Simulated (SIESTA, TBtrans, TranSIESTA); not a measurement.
# Transport through Cu(111) with the stacking steps - + + -, part 3 of 4

A study of how the conductance of Cu(111) with the stacking steps - + + - changes with the level of theory. The current runs along the third cell vector; the first and last atoms are layers of the leads.

SIESTA 5.4.2, TranSIESTA 5.4.2 and TBtrans 5.4.2; PBE, numerical atomic orbitals (DZP), PseudoDojo norm-conserving files converted to PSML; other levels are named step by step (the session's first sound run).

So far, transmission at the Fermi level: step 4 (transmission at zero bias, case PBE, DZP) 0.740; step 6 (case energy shift 0.02 Ry) 0.737; step 8 (case periodic cell) 0.739. Also open channels of the lead: step 4 0.802; step 8 0.802.

In doubt: a PseudoDojo file used here is known to give poor structures and forces (steps 9, 10, 11, 12), which bears on pressures, cells, forces and phonons.

### 9. Self-consistent junction, 0 V, case basis SZP

This step: PBE, numerical atomic orbitals (SZP), PseudoDojo norm-conserving files converted to PSML; open system by non-equilibrium Green functions (TranSIESTA 5.4.2).

Changed here: basis SZP. A smaller basis is cheaper as a rule and a larger one more complete; the conductance shows what that is worth. The electrode was run again at this level first.

DEV.fdf reads:

```
SystemLabel DEV
NumberOfAtoms 16
NumberOfSpecies 1
%block ChemicalSpeciesLabel
  1 29 Cu
%endblock ChemicalSpeciesLabel
LatticeConstant 1.0 Ang
%block LatticeVectors
  2.573869 0.000000 0.000000
  1.286934 2.229036 0.000000
  0.000000 0.000000 33.624880
%endblock LatticeVectors
AtomicCoordinatesFormat Ang
%block AtomicCoordinatesAndAtomicSpecies
  0.000000 0.000000 1.050777 1
  1.286934 0.743012 3.152332 1
  2.573869 1.486024 5.253887 1
  0.000000 0.000000 7.355442 1
  1.286934 0.743012 9.456997 1
  2.573869 1.486024 11.558552 1
  1.286934 0.743012 13.660107 1
  2.573869 1.486024 15.761662 1
  0.000000 0.000000 17.863217 1
  2.573869 1.486024 19.964772 1
  0.000000 0.000000 22.066327 1
  1.286934 0.743012 24.167882 1
  2.573869 1.486024 26.269437 1
  0.000000 0.000000 28.370992 1
  1.286934 0.743012 30.472547 1
  2.573869 1.486024 32.574102 1
%endblock AtomicCoordinatesAndAtomicSpecies
XC.Functional GGA
XC.Authors PBE
PAO.BasisSize SZP
PAO.EnergyShift 0.01 Ry
PAO.SplitNorm 0.15
Mesh.Cutoff 300 Ry
ElectronicTemperature 300 K
Spin non-polarized
MaxSCFIterations 200
SCF.MustConverge true
SCF.DM.Tolerance 0.002
SCF.H.Tolerance 0.03 eV
TS.SCF.DM.Tolerance 0.0001
TS.SCF.H.Tolerance 2.205e-04 Ry
SCF.Mixer.Method Pulay
SCF.Mixer.Weight 0.05
SCF.Mixer.History 10
WriteMullikenPop 1
%block kgrid.MonkhorstPack
  10 0 0 0.0
  0 10 0 0.0
  0 0 2 0.0
%endblock kgrid.MonkhorstPack
%block TS.Elecs
  Left
  Right
%endblock TS.Elecs
%block TS.Elec.Left
  HS ELEC.TSHS
  DM-init bulk
  chemical-potential Left
  semi-inf-direction -A3
  electrode-position 1
  bulk true
  Eta 0.0001 eV
  Out-of-core true
  tbt.Out-of-core false
%endblock TS.Elec.Left
%block TS.Elec.Right
  HS ELEC.TSHS
  DM-init bulk
  chemical-potential Right
  semi-inf-direction +A3
  electrode-position end -1
  bulk true
  Eta 0.0001 eV
  Out-of-core true
  tbt.Out-of-core false
%endblock TS.Elec.Right
%block TS.ChemPots
  Left
  Right
%endblock TS.ChemPots
%block TS.ChemPot.Left
  mu V/2
  contour.eq
    begin
      C-Left
      T-Left
    end
%endblock TS.ChemPot.Left
%block TS.Contour.C-Left
  part circle
  from -130.0 eV + V/2 to -10 kT + V/2
  points 40
  method g-legendre
%endblock TS.Contour.C-Left
%block TS.Contour.T-Left
  part tail
  from prev to inf
  points 10
  method g-fermi
%endblock TS.Contour.T-Left
%block TS.ChemPot.Right
  mu -V/2
  contour.eq
    begin
      C-Right
      T-Right
    end
%endblock TS.ChemPot.Right
%block TS.Contour.C-Right
  part circle
  from -130.0 eV - V/2 to -10 kT - V/2
  points 40
  method g-legendre
%endblock TS.Contour.C-Right
%block TS.Contour.T-Right
  part tail
  from prev to inf
  points 10
  method g-fermi
%endblock TS.Contour.T-Right
TS.Elecs.Neglect.Principal true
TS.Contours.Eq.Pole 2.5 eV
%block TS.Contours.nEq
  neq
%endblock TS.Contours.nEq
%block TS.Contour.nEq.neq
  part line
  from -|V|/2 - 5 kT to |V|/2 + 5 kT
  delta 0.02 eV
  method mid-rule
%endblock TS.Contour.nEq.neq
Diag.ParallelOverK true
SaveElectrostaticPotential true
DM.UseSaveDM true
SolutionMethod transiesta
TS.Voltage 0 eV
TS.SCF.dQ.Converge false
TS.Contours.nEq.Eta 0.005 eV
```

Run with:

```bash
$ OMP_NUM_THREADS=1 mpirun -n 4 siesta DEV.fdf > szp.scf0.out
```

The program printed:

```text
[...]
initatomlists: Number of atoms, orbitals, and projectors:     16   208   288
siesta: k-grid: Number of k-points = 116
ts: Voltage                                         =    0.0000 Volts
Attempting to read DM, EDM from TSDE file... Failed...
Attempting to read DM from file... Failed...
InitMesh: MESH = 24 x 24 x 360 = 207360
[...]
iscf     Eharris(eV)        E_KS(eV)     FreeEng(eV)     dDmax    Ef(eV) dHmax(eV)
[...]
ts-scf:    9   -91243.630612   -91243.625088   -91243.625088  0.000262 -2.794085  0.017287
[...]
ts-scf:   11   -91243.649979   -91243.640795   -91243.640795  0.000065 -2.794085  0.023326
ts-q:   189.618    56.621     0.380    56.621     0.379 -0.199E-02
ts-scf:   12   -91243.634559   -91243.637931   -91243.637931  0.000046 -2.794085  0.001210
[...]
SCF Convergence by DM+H criterion
max |DM_out - DM_in|         :     0.0000462480
max |H_out - H_in|      (eV) :     0.0012104306
     Q(TS) - Q(dev)          :    -0.0019862032
SCF cycle converged after 12 iterations
Total charge                  [Q]  :    303.99801
Excess charge                [dQ]  : -1.98620E-03
siesta:         Total =  -82528.267241
siesta:         Fermi =      -2.794085
Job completed
```

Wall time 57 s (4 MPI ranks of INTEL XEON PLATINUM 8581C at 2.10GHz (Emerald Rapids), shared host); peak memory 0.8 GiB.

The open region is not held to a fixed charge; it ends 0.0020 electron under neutrality, which is small.

### 10. T(E) at 0 V, case basis SZP

This step: PBE, numerical atomic orbitals (SZP), PseudoDojo norm-conserving files converted to PSML; open system by non-equilibrium Green functions (TBtrans 5.4.2).

TBT.fdf reads:

```
TS.Voltage 0 eV
%block TBT.k
  20 0 0 0.0
  0 20 0 0.0
  0 0 1 0.0
%endblock TBT.k
%block TBT.Contour.line
  from -1.02 eV to 1.02 eV
  delta 0.04 eV
  method mid-rule
%endblock TBT.Contour.line
TBT.T.Bulk true
TBT.DOS.Gf true
TBT.T.Eig 0
TBT.Elecs.Eta 0.0001 eV
%include DEV.fdf
```

Run with:

```bash
$ OMP_NUM_THREADS=1 mpirun -n 4 tbtrans TBT.fdf > szp.tbt0.out
```

The program printed:

```text
[set-up: chosen lines alone; mixer, timer, moment and ruler lines and repeats of a warning are left out throughout]
                           *  WELCOME TO TBtrans  *
reinit: Reading from file TBT.fdf
reinit: System Label: DEV
tbt: Number of transport k-points = 202
tbt: Electronic temperature (reference)             =  300.0000 K
tbt: No applied bias
tbt:           >> Electrodes <<
tbt: >> Left
tbt:   Chemical shift                               =    0.000000 eV
tbt:   Electronic temperature                       =  300.000000 K
[...]
tbt:   Electronic temperature                       =  300.000000 K
tbt:   Electrode self-energy imaginary Eta          =  0.1000E-03 eV
ts:              >> TBtrans contour <<
 Left principal cell is perfect!
 Right principal cell is perfect!
Region (10): [A]-device
  [ 4 -- 13 ]
  [ 1 -- 3 ]
  [ 4 -- 6 ]
  [ 14 -- 16 ]
  [ 11 -- 13 ]
Region (5): [TRI] device region
tbt: [memory] sum of electrode and sparse: 3.275 MB
tbt: Estimated file size of DEV.TBT.nc: 8.303 MB
[...]
Currents (ensure entire Fermi function window):
Left -> Right, V [V] / I [A]:  0.00000     V /  0.00000     A
Left -> Right, V [V] / P [W]:  0.00000     V /  0.00000     W
```

Run time: 21 s. Hardware: 4 MPI ranks; peak memory 0.21 GiB.

One spin. Transmission against energy, zero at the Fermi level:

```
energy (eV)  transmission
     -1.000         0.551
     -0.920         0.655
     -0.880         0.642
     -0.800         0.634
     -0.720         0.646
     -0.640         0.664
     -0.600         0.659
     -0.520         0.660
     -0.440         0.647
     -0.360         0.651
     -0.320         0.657
     -0.240         0.741
     -0.160         0.784
     -0.120         0.785
     -0.040         0.762
      0.000         0.760
      0.040         0.749
      0.120         0.753
      0.160         0.756
      0.240         0.748
      0.320         0.756
      0.360         0.763
      0.440         0.778
      0.520         0.777
      0.600         0.796
      0.640         0.860
      0.680         0.865
      0.720         0.839
      0.800         0.839
      0.880         0.841
      0.920         0.842
      1.000         0.829
```

The conductance is 0.758 G0, 2.1 % over that of the case PBE, DZP. Per area that is a resistance of 9.8e-4 Ω µm², or 0.0538 fΩ m² once the contact resistance of the lead's 0.8022 channels (thermal mean) is taken off.

### 11. Self-consistent junction, 0 V, case basis SZ

This step: PBE, numerical atomic orbitals (SZ), PseudoDojo norm-conserving files converted to PSML; open system by non-equilibrium Green functions (TranSIESTA 5.4.2).

Changed here: basis SZ. A smaller basis is cheaper as a rule and a larger one more complete; the conductance shows what that is worth. The electrode was run again at this level first.

DEV.fdf: that of step 9 with these lines changed.

```diff
@@ -33,3 +33,3 @@
 XC.Authors PBE
-PAO.BasisSize SZP
+PAO.BasisSize SZ
 PAO.EnergyShift 0.01 Ry
```

Run with:

```bash
$ OMP_NUM_THREADS=1 mpirun -n 4 siesta DEV.fdf > sz.scf0.out
```

The program printed:

```text
[...]
initatomlists: Number of atoms, orbitals, and projectors:     16   160   288
siesta: k-grid: Number of k-points = 116
ts: Voltage                                         =    0.0000 Volts
Attempting to read DM, EDM from TSDE file... Failed...
Attempting to read DM from file... Failed...
InitMesh: MESH = 24 x 24 x 360 = 207360
[...]
iscf     Eharris(eV)        E_KS(eV)     FreeEng(eV)     dDmax    Ef(eV) dHmax(eV)
[...]
ts-scf:    8   -91477.260510   -91477.305460   -91477.305460  0.001560  4.378053  0.362099
[...]
ts-scf:   10   -91477.317415   -91477.329223   -91477.329223  0.000516  4.378053  0.009755
ts-q:   189.984    56.989     0.012    56.989     0.013 -0.279E-02
ts-scf:   11   -91477.330299   -91477.329789   -91477.329789  0.000023  4.378053  0.000939
[...]
SCF Convergence by DM+H criterion
max |DM_out - DM_in|         :     0.0000227602
max |H_out - H_in|      (eV) :     0.0009391023
     Q(TS) - Q(dev)          :    -0.0027917092
SCF cycle converged after 11 iterations
Total charge                  [Q]  :    303.99721
Excess charge                [dQ]  : -2.79171E-03
siesta:         Total =  -82447.459160
siesta:         Fermi =       4.378053
Job completed
```

It took 21 s on 4 MPI ranks; peak memory 0.71 GiB.

The open region is not held to a fixed charge; it ends 0.0028 electron under neutrality, which is small.

### 12. Transmission at zero bias, case basis SZ

This step: PBE, numerical atomic orbitals (SZ), PseudoDojo norm-conserving files converted to PSML; open system by non-equilibrium Green functions (TBtrans 5.4.2).

TBT.fdf is that of step 10.

Run with:

```bash
$ OMP_NUM_THREADS=1 mpirun -n 4 tbtrans TBT.fdf > sz.tbt0.out
```

The program printed:

```text
[set-up: chosen lines alone; mixer, timer, moment and ruler lines and repeats of a warning are left out throughout]
                           *  WELCOME TO TBtrans  *
reinit: Reading from file TBT.fdf
reinit: System Label: DEV
tbt: Number of transport k-points = 202
tbt: Electronic temperature (reference)             =  300.0000 K
tbt: No applied bias
tbt:           >> Electrodes <<
tbt: >> Left
tbt:   Chemical shift                               =    0.000000 eV
tbt:   Electronic temperature                       =  300.000000 K
[...]
tbt:   Electronic temperature                       =  300.000000 K
tbt:   Electrode self-energy imaginary Eta          =  0.1000E-03 eV
ts:              >> TBtrans contour <<
 Left principal cell is perfect!
 Right principal cell is perfect!
Region (10): [A]-device
  [ 4 -- 13 ]
  [ 1 -- 3 ]
  [ 4 -- 6 ]
  [ 14 -- 16 ]
  [ 11 -- 13 ]
Region (5): [TRI] device region
tbt: [memory] sum of electrode and sparse: 1.323 MB
tbt: Estimated file size of DEV.TBT.nc: 6.416 MB
[...]
Currents (ensure entire Fermi function window):
Left -> Right, V [V] / I [A]:  0.00000     V /  0.00000     A
Left -> Right, V [V] / P [W]:  0.00000     V /  0.00000     W
```

It took 12 s on 4 MPI ranks; peak memory 0.21 GiB.

One spin. Table of transmission by energy, zero at the Fermi level:

energy (eV), transmission and a bar from the least value:
```
   -1.000      0.737 
   -0.960      0.745 #
   -0.880      0.752 ###
   -0.840      0.752 ###
   -0.800      0.752 ###
   -0.720      0.752 ###
   -0.680      0.752 ###
   -0.640      0.782 ########
   -0.560      0.782 ########
   -0.520      0.782 ########
   -0.440      0.782 ########
   -0.400      0.782 ########
   -0.360      0.782 ########
   -0.280      0.782 ########
   -0.240      0.782 ########
   -0.200      0.782 ########
   -0.120      0.782 ########
   -0.080      0.786 #########
   -0.040      0.808 #############
    0.000      0.811 ##############
    0.040      0.812 ##############
    0.080      0.812 ##############
    0.120      0.812 ##############
    0.200      0.812 ##############
    0.240      0.825 ################
    0.280      0.861 #######################
    0.360      0.871 #########################
    0.400      0.872 #########################
    0.440      0.872 #########################
    0.520      0.872 #########################
    0.560      0.872 #########################
    0.640      0.872 #########################
    0.680      0.872 #########################
    0.720      0.872 #########################
    0.800      0.872 #########################
    0.840      0.872 #########################
    0.880      0.880 ##########################
    0.960      0.898 ##############################
    1.000      0.900 ##############################
```

The conductance is 0.808 G0, 8.9 % over that of the case PBE, DZP. By hand: Mott's formula S = −(π²k²T/3e) d ln T/dE has the factor 7.33 µV/K × eV at 300 K; T(−0.05 eV) = 0.8029 and T(+0.05 eV) = 0.8121 give a slope of 0.115 per eV and S ≈ -0.843 µV/K, against -1.02 from the full integral. Per area that is a resistance of 9.2e-4 Ω µm².

### 13. The ladder of levels

This step: transmission of one junction over levels of basis, functional and code, with cost (SIESTA post-processed).

The levels are set side by side. They share one geometry, unless a row names other leads, so they differ by the settings that each row names.

Times from shared hosts. Ladder, by row:

| level | program | T at E_F, sum over listed spins | conductance (G0) | r.m.s. of T(E) from the first row | core-minutes, all zero-bias steps |
| --- | --- | --- | --- | --- | --- |
| PBE, DZP | TBtrans | 0.7403 | 0.7423 | 0 | 13.81 |
| energy shift 0.02 Ry | TBtrans | 0.7366 | 0.7372 | 0.01083 | 11.09 |
| periodic cell | TBtrans | 0.7393 | 0.7414 | 0.009309 | 8.43 |
| basis SZP | TBtrans | 0.7602 | 0.7581 | 0.02127 | 5.69 |
| basis SZ | TBtrans | 0.8113 | 0.8084 | 0.1027 | 2.31 |

1e-10 stands for smaller values and for energies where a level's lead has no channel. The transmission by energy, zero at the Fermi level:

```csv
energy (eV),"PBE, DZP",energy shift 0.02 Ry,periodic cell,basis SZP,basis SZ
-1.000,0.543,0.540,0.542,0.551,0.737
-0.920,0.556,0.549,0.549,0.655,0.752
-0.840,0.631,0.601,0.640,0.633,0.752
-0.760,0.626,0.621,0.623,0.639,0.752
-0.680,0.653,0.649,0.645,0.658,0.752
-0.600,0.653,0.636,0.651,0.659,0.782
-0.520,0.643,0.643,0.643,0.660,0.782
-0.440,0.646,0.646,0.645,0.647,0.782
-0.360,0.650,0.649,0.648,0.651,0.782
-0.280,0.659,0.658,0.655,0.704,0.782
-0.200,0.773,0.773,0.750,0.763,0.782
-0.160,0.777,0.763,0.795,0.784,0.782
-0.120,0.757,0.749,0.761,0.785,0.782
-0.040,0.738,0.734,0.738,0.762,0.808
0.000,0.740,0.737,0.739,0.760,0.811
0.040,0.743,0.740,0.741,0.749,0.812
0.120,0.748,0.733,0.744,0.753,0.812
0.200,0.743,0.741,0.741,0.745,0.812
0.280,0.752,0.752,0.750,0.752,0.861
0.360,0.770,0.775,0.764,0.763,0.871
0.440,0.773,0.770,0.774,0.778,0.872
0.520,0.775,0.774,0.774,0.777,0.872
0.600,0.821,0.781,0.787,0.796,0.872
0.680,0.838,0.835,0.837,0.865,0.872
0.760,0.838,0.835,0.838,0.839,0.872
0.840,0.840,0.838,0.839,0.840,0.872
0.880,0.841,0.838,0.840,0.841,0.880
0.920,0.840,0.827,0.836,0.842,0.894
1.000,0.830,0.829,0.829,0.829,0.900
```

(Continued in part 4 of 4.)

[Logs are printed without paths, hosts, clocks, repeated set-up lines and the standing remarks that a program may print on its own settings, such as how far it seeks lower states.]

[Hosts, paths, dates, database ids (printed as entryN), source tags and the programs' standing remarks are cut or masked in the printed files.]

[The hand estimate by Mott's formula is printed only where it lies within 25 % of the full integral.]
